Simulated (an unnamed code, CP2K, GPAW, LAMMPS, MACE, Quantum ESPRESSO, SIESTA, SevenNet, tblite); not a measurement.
# Running amorphous 57SiO2-30PbO-13Na2O (mol %) (62 atoms) with GPAW, part 2 of 2

Aim: run amorphous 57SiO2-30PbO-13Na2O (mol %) (62 atoms) in GPAW and see how near its forces come to a plane-wave reference.

Program: GPAW 26.7.0; the method stands at each step. Banners, paths, timers and routine set-up lines are dropped from the logs unmarked, and long logs keep their key lines alone; longer cuts are marked.

So far. Step 3 (PBE, LCAO dzp, h 0.18 Å, other mixer settings): Against the first run (39 %), the force difference from the reference is 39 % (14 SCF steps against 10): another solver or mixer reaches the same state. Step 4 (revPBE, LCAO dzp, h 0.18 Å): Against the first run (39 %), the force difference from the reference is 43 %; the model has changed, so this is no error of the program alone.

### 5. PBE, LCAO sz(dzp), h 0.18 Å

Method: Kohn-Sham DFT, PBE, PAW, atomic orbitals (sz(dzp)).

run.py reads:

```python
import numpy as np
from ase.io import read
from gpaw import GPAW, FermiDirac

atoms = read("structure.xyz")
atoms.calc = GPAW(
    mode="lcao",
    basis="sz(dzp)",
    h=0.18,
    xc="PBE",
    kpts={"size": (1, 1, 1), "gamma": True},
    occupations=FermiDirac(0.05),
    maxiter=200,
    symmetry={"point_group": False},
    txt="gpaw.txt",
)
energy = atoms.get_potential_energy(force_consistent=True)
forces = atoms.get_forces()
print(f"energy {energy:.6f} eV")
print("forces (eV/A)")
for i, (a, f) in enumerate(zip(atoms, forces)):
    print(f"{i:4d} {a.symbol:2s} {f[0]:10.5f} {f[1]:10.5f} {f[2]:10.5f}")
print(f"Fermi level {atoms.calc.get_fermi_level():.4f} eV")
for k in range(len(atoms.calc.get_ibz_k_points())):
    for s in range(atoms.calc.get_number_of_spins()):
        e = atoms.calc.get_eigenvalues(kpt=k, spin=s)
        n = np.searchsorted(e, atoms.calc.get_fermi_level())
        print(f"k {k} spin {s} levels about the Fermi level:", np.round(e[max(n - 6, 0):n], 4).tolist(), "|", np.round(e[n:n + 6], 4).tolist())
```

structure.xyz reads:

```xyz
62
Lattice="9.39214 0.00000 0.00000 0.00000 9.39214 0.00000 0.00000 0.00000 9.39214" Properties=species:S:1:pos:R:3 pbc="T T T"
[... 62 atom lines left out: the same atoms as in the first run ...]
```

Started as:

```bash
> OMP_NUM_THREADS=1 python run.py > output.txt
```

The log of the run:

```text
energy -300.689824 eV
forces (eV/A)
   0 Si   -1.22266    0.01939    0.59260
   1 Si   -0.85314    1.93395   -1.39177
   2 Si    1.17904    0.02327   -2.91026
   3 Si   -0.90571   -1.47476    0.90439
   4 Si   -0.54882   -0.26678   -0.71482
   5 Si   -1.04249   -1.44684   -0.75445
   6 Si    0.17161   -1.88789    1.39772
   7 Si   -0.99778   -1.83585    1.43158
   8 Si   -1.75095    1.66440    1.42285
   9 Si   -0.08851    0.88492   -1.94558
  10 Si    0.64238    1.19631    2.27976
  11 Si    3.07376    0.77293    0.05972
[...]
57 O    -1.70054    4.32238    2.98929
  58 O     5.90955    0.10837   -0.93228
  59 O    -3.89517    5.63830    1.24700
  60 O     1.34582   -1.70688    5.16316
  61 O     0.13938    0.05026    0.00672
Fermi level 6.4357 eV
k 0 spin 0 levels about the Fermi level: [4.737, 4.7903, 4.8358, 5.0032, 5.108, 5.2603] | [7.5892, 7.9125, 8.2474, 8.5514, 8.7149, 8.8715]
```

gpaw.txt:

```text
Input parameters:
  mode=LCAO(),
  basis={'default': 'sz(dzp)'},
  h=0.18,
  kpts=MonkhorstPack(size=(1, 1, 1), gamma=True),
  maxiter=200,
  occupations=Occupations(name='fermi-dirac', width=0.05, fixmagmom=False),
  symmetry=Symmetry(point_group=False),
  xc=XC(name='PBE')
[... lines left out ...]
  Fermi-Dirac:
[... lines left out ...]
convergence criteria:
- Maximum [total energy] change in last 3 cyles: 0.0005 eV / valence electron
[... lines left out ...]
Converged in 11 steps
[... lines left out ...]
  Free energy:    -300.689824
[... lines left out ...]
Fermi level: 6.436
[... lines left out ...]
|          0 |       -17.851 |     2.000 |
|        ... |               |           |
|        196 |         4.618 |     2.000 |
|        197 |         4.679 |     2.000 |
[...]
|        211 |         9.219 |     0.000 |
|        ... |               |           |
|        248 |        14.944 |     0.000 |
Gap: 2.329 eV
Transition (v -> c):
  (s=0, k=0, n=203, [0.00, 0.00, 0.00]) -> (s=0, k=0, n=204, [0.00, 0.00, 0.00])
No difference between direct/indirect transitions
```

Numbers from this run, and their distance from the reference:

| Property | Result |
| --- | --- |
| r.m.s. force component | 2.254 eV/Å |
| r.m.s. difference of force components | 1469 meV/Å |
| longest difference of force vectors | 4571 meV/Å |
| force difference over r.m.s. force | 160.1 % |
| slope of forces against the reference's | 2.238 |
| correlation of force components | 0.9106 |
| gap (highest filled to lowest empty level) | 2.329 eV |
| gap difference | -0.2702 eV |

This is a coarse setting, run to see what it loses.

Against the first run (39 %), the force difference from the reference is 160 %, with 301 basis functions against 900: the smaller basis costs accuracy.

### 6. All runs compared

Differences are against the plane-wave reference, forces as r.m.s. over components; share is that over the reference's r.m.s. force, slope the least-squares factor from reference forces to these. Total energies of different programs have different zeros and aren't compared.

```tsv
run	Δ force, r.m.s. (meV/Å)	share (%)	slope	Δ gap (eV)
reference	-	-	-	-
GPAW PBE, LCAO dzp, h 0.18 Å	355	38.7	1.321	-0.0711
GPAW PBE, LCAO dzp, h 0.18 Å, other mixer settings	355	38.7	1.321	-0.0708
GPAW revPBE, LCAO dzp, h 0.18 Å	390	42.6	1.354	-0.0161
GPAW PBE, LCAO sz(dzp), h 0.18 Å (coarse)	1469	160	2.238	-0.270
```

Rows marked coarse were listed beforehand as settings not expected to be converged; some can still land near the reference.

Within one program, basis, potentials and functional, energies share a zero. Each run against its twin at the usual cutoff or grid and solver:

```tsv
run	twin	Δ energy (meV/atom)	Δ force, r.m.s. (meV/Å)
GPAW PBE, LCAO dzp, h 0.18 Å, other mixer settings	LCAO dzp, h 0.18 Å	0	1.27
```

### 7. Summary of results

```json
{
 "nearest in forces": "a tie at 39 % of 2 runs: GPAW PBE, LCAO dzp, h 0.18 Å; GPAW PBE, LCAO dzp, h 0.18 Å, other mixer settings"
}
```

In words: The PBE runs in local orbitals, coarse settings apart, differ by 39 % in each run; basis, grid and potentials can all enter. Rows with another functional or a dispersion term differ by 43 % (GPAW revPBE, LCAO dzp, h 0.18 Å), which mixes the change of model with differences of basis and potentials. Runs with settings chosen to be coarse differ by 160 % (GPAW PBE, LCAO sz(dzp), h 0.18 Å), their programs' other errors included. GPAW PBE, LCAO dzp, h 0.18 Å stiffens the forces by a factor of 1.32 while following their directions (correlation 0.987); the slopes of the 4 GPAW runs lie between 1.32 and 2.24; the difference isn't even, but is largest on one element. At the same functional, gaps differ from the reference's 2.60 eV by between -0.27 and -0.07 eV. The potentials hold different valence shells: 420 electrons in the reference, 408 in GPAW; this bears on differences. The quench rate of 10 K/ps is many orders above laboratory rates, so the cell is likely richer in defects and strain than a real sample. The network of bonds at the start is that of the classical potential that made the cell, and needn't be the one that DFT or experiment would give. The reference's pressure of 7.1 GPa belongs to a cell and atoms that aren't relaxed at this level. The electronic-structure runs sample only Γ, in a cell whose shortest periodic width is 9 Å. Spin–orbit coupling is left out, which matters for the levels of the heavy elements.

[Also dropped from logs without a mark: logging warnings of Python, and SIESTA's first energy breakdown and zero terms.]

[Logs are printed without paths, hosts, clocks, repeated set-up lines and the standing remarks that a program may print on its own settings, such as how far it seeks lower states.]

[Hosts, paths, dates, database ids (printed as entryN), source tags and the programs' standing remarks are cut or masked in the printed files.]

[This study's Quantum ESPRESSO runs used version 7.5.]
